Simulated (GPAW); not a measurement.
# RhI3 monolayer in an electric field, part 2 of 2

Aim: the dipole that a field along the normal induces in RhI3 monolayer.

GPAW 26.7.0; GPAW, PAW setups; layer in a repeated cell with vacuum, relaxation of atoms and in-plane cell (the session's first sound run).

So far. Step 5 (In a field): The dipole is now -0.123 e Å, against 2.4e-4 in the run without a field. Step 8 (Field on): The dipole is now 0.123 e Å, against 2.4e-4 in the run without a field.

### 9. In a field

Level of this step: GPAW, PAW setups; slab in vacuum (GPAW).

File run.py:

```python
import json
import numpy as np
from ase import Atoms
from gpaw import GPAW, PW
from gpaw.external import ConstantElectricField

slab = Atoms(
    ['I', 'I', 'I', 'Rh', 'Rh', 'I', 'I', 'I'],
    positions=[
        [4.45957, -0.00000, 9.00000],
        [-2.22979, 3.86211, 9.00000],
        [1.24331, 2.15349, 9.00000],
        [0.00000, 4.01039, 10.51545],
        [3.47310, 2.00519, 10.51545],
        [2.48663, 0.00000, 12.03089],
        [-1.24331, 2.15349, 12.03089],
        [2.22979, 3.86211, 12.03089]],
    cell=[[6.9462, 0.0, 0.0], [-3.4731, 6.01559, 0.0], [0.0, 0.0, 21.0309]],
    pbc=[True, True, False])

slab.calc = GPAW(mode=PW(400), xc='PBE', kpts={'size': (6, 6, 1), 'gamma': True},
                 occupations={'name': 'fermi-dirac', 'width': 0.05}, nbands='160%',
                 convergence={'density': 1e-05}, maxiter=200,
                 poissonsolver={'dipolelayer': 'xy'},
                 external=ConstantElectricField(0.2, [0, 0, 1]),
                 symmetry={'tolerance': 1e-3}, txt='slab.txt')
result = {}
energy = slab.get_potential_energy()
fermi = slab.calc.get_fermi_level()
v = slab.calc.get_electrostatic_potential().mean((0, 1)) - fermi
n = slab.calc.get_pseudo_density().mean((0, 1))
L = slab.cell[2, 2]
z = np.arange(len(v)) * L / len(v)
low, high = slab.positions[:, 2].min(), slab.positions[:, 2].max()
below, above = np.interp([low - 6.8, high + 6.8], z, v)
slopes = [np.interp(x, z, np.gradient(v, z)) for x in (low - 6.8, high + 6.8)]
eps = np.array([[slab.calc.get_eigenvalues(k, s) for k in range(len(slab.calc.get_ibz_k_points()))]
                for s in range(slab.calc.get_number_of_spins())]) - fermi
top, bottom = eps[eps < 0].max(), eps[eps > 0].min()
dipole = slab.get_dipole_moment()[2]
print(f'energy {energy:.4f} eV, Fermi level {fermi:.4f} eV, dipole {dipole:.5f} e A')
print(f'potential 6.8 A off the faces, from the Fermi level: lower {below:.4f} eV, upper {above:.4f} eV')
print(f'slope of the potential there: lower {slopes[0]:.5f}, upper {slopes[1]:.5f} eV/A')
print(f'nearest levels on the mesh: {top:.4f} and {bottom:.4f} eV')
print('magnetic moment', round(slab.get_magnetic_moment(), 3))
result.update(energy=energy, fermi=fermi, dipole=dipole, below=below, above=above, slopes=slopes, edges=[top, bottom],
              z=z.tolist(), v=v.tolist(), n=n.tolist(), positions=slab.positions.tolist(),
              forces=slab.get_forces(apply_constraint=False).tolist(), moments=slab.get_magnetic_moments().tolist())
json.dump(result, open('result.json', 'w'))
```

On the command line:

```bash
$ OMP_NUM_THREADS=1 OPENBLAS_NUM_THREADS=1 python run.py
```

Log:

```text
energy -25.6446 eV, Fermi level -2.0775 eV, dipole 0.24585 e A
potential 6.8 A off the faces, from the Fermi level: lower 5.5113 eV, upper 4.4466 eV
slope of the potential there: lower -0.00003, upper 0.00003 eV/A
nearest levels on the mesh: -0.6181 and 0.6304 eV
magnetic moment 0.0
```

Elapsed: 13 min, on 1 thread of Arm Neoverse V1, shared host; peak memory 0.76 GiB.

Electrostatic potential energy of an electron (without an applied field's), less the Fermi level, planar mean against z:

```csv
z (Å),"electrostatic potential energy of an electron (without an applied field's), less the Fermi level, planar mean (eV)"
0.0,4.98
0.5,5.51
1.0,5.51
1.5,5.51
2.0,5.51
2.5,5.51
3.0,5.51
3.5,5.51
4.0,5.51
4.5,5.51
5.0,5.51
5.5,5.51
6.0,5.50
6.5,5.47
7.0,5.33
7.5,4.77
8.0,2.43
8.5,-5.70
9.0,-15.5
9.5,-6.95
10.0,-2.69
10.5,-5.36
11.0,-3.00
11.5,-6.67
12.0,-16.0
12.5,-7.24
13.0,1.28
13.5,3.71
14.0,4.28
14.5,4.41
15.0,4.44
15.5,4.44
16.0,4.45
16.5,4.45
17.0,4.45
17.5,4.45
18.0,4.45
18.5,4.45
19.0,4.45
19.5,4.45
20.0,4.45
20.5,4.45
```

The dipole is now 0.246 e Å, against 2.4e-4 in the run without a field.

### 10. In a field

Edit run.py of step 9 so:

```diff
@@ -24,3 +24,3 @@
                  poissonsolver={'dipolelayer': 'xy'},
-                 external=ConstantElectricField(0.2, [0, 0, 1]),
+                 external=ConstantElectricField(0.3, [0, 0, 1]),
                  symmetry={'tolerance': 1e-3}, txt='slab.txt')
```

Log:

```text
energy -25.6753 eV, Fermi level -2.0798 eV, dipole 0.36889 e A
potential 6.8 A off the faces, from the Fermi level: lower 5.7813 eV, upper 4.1838 eV
slope of the potential there: lower -0.00003, upper 0.00003 eV/A
nearest levels on the mesh: -0.6178 and 0.6300 eV
magnetic moment 0.0
```

Elapsed: 13 min, on 1 thread; peak memory 0.76 GiB.

Table of electrostatic potential energy of an electron (without an applied field's), less the Fermi level, planar mean by z:

z (Å), electrostatic potential energy of an electron (without an applied field's), less the Fermi level, planar mean (eV) and a bar from the least value:
```
      0.0        5.0 #############################
      0.5        5.8 ##############################
      1.0        5.8 ##############################
      1.5        5.8 ##############################
      2.0        5.8 ##############################
      2.5        5.8 ##############################
      3.0        5.8 ##############################
      3.5        5.8 ##############################
      4.0        5.8 ##############################
      4.5        5.8 ##############################
      5.0        5.8 ##############################
      5.5        5.8 ##############################
      6.0        5.8 ##############################
      6.5        5.7 ##############################
      7.0        5.6 ##############################
      7.5        5.0 #############################
      8.0        2.7 ##########################
      8.5       -5.5 ###############
      9.0      -15.4 #
      9.5       -6.9 #############
     10.0       -2.6 ##################
     10.5       -5.4 ###############
     11.0       -3.0 ##################
     11.5       -6.8 #############
     12.0      -16.2 
     12.5       -7.4 ############
     13.0        1.1 ########################
     13.5        3.5 ###########################
     14.0        4.0 ############################
     14.5        4.1 ############################
     15.0        4.2 ############################
     15.5        4.2 ############################
     16.0        4.2 ############################
     16.5        4.2 ############################
     17.0        4.2 ############################
     17.5        4.2 ############################
     18.0        4.2 ############################
     18.5        4.2 ############################
     19.0        4.2 ############################
     19.5        4.2 ############################
     20.0        4.2 ############################
     20.5        4.2 ############################
```

The dipole is now 0.369 e Å, against 2.4e-4 in the run without a field.

### 11. The series

The members are put on one axis.

This step: induced dipole against applied field (GPAW 26.7.0).

Dipole along the normal against field:

```csv
field (V/Å),dipole along the normal (e·Å)
-0.200,-0.246
-0.100,-0.123
-0.050,-0.0614
0.000,2.4e-4
0.050,0.0614
0.100,0.123
0.200,0.246
0.300,0.369
```

### 12. Summary of results

| Property | Result |
| --- | --- |
| work function, both faces (Fermi level placed in the gap by the smearing) | 4.98 eV |
| ionisation energy from the upper face (highest filled level on the mesh) | 5.60 eV |
| electron affinity from the upper face (lowest empty Kohn-Sham level on the mesh) | 4.35 eV |
| dipole along the normal | 2.4e-4 e Å, near the numerical noise |
| induced dipole per field | 1.23 e Å per V/Å |
| out-of-plane polarisability per area, α/(ε0 A) | 5.32 Å |

In words: The field induces 1.23 e Å per V/Å, a polarisable thickness α/(ε0 A) of 5.32 Å beside 3.03 Å between the outermost nuclei. A perfect conductor would give the distance between its two image planes; a dielectric of thickness t gives t(1 - 1/ε). The levels nearest the Fermi level on the mesh lie 1.25 eV apart, so the slab is gapped there: the smearing puts the Fermi level inside the gap, and from either face the ionisation energy is the work function plus 0.62 eV. Both are Kohn-Sham levels on the mesh, and semilocal gaps are too small, so the affinity tends to come out too large and the ionisation energy too small. The induced dipole is linear in the field over this range. With elements this heavy, spin-orbit coupling can move band edges by tenths of an eV. The small printed dipole stands for a step of -1.0 meV from the lower to the upper face, and the probes find 1.3 meV; values this small are near the numerical noise of both. The layer's cell and atoms come from the relaxation; spin-orbit coupling and temperature are left out.

[Logs are printed without paths, hosts, clocks, repeated set-up lines and the standing remarks that a program may print on its own settings, such as how far it seeks lower states.]

[Hosts, paths, dates, database ids (printed as entryN), source tags and the programs' standing remarks are cut or masked in the printed files.]
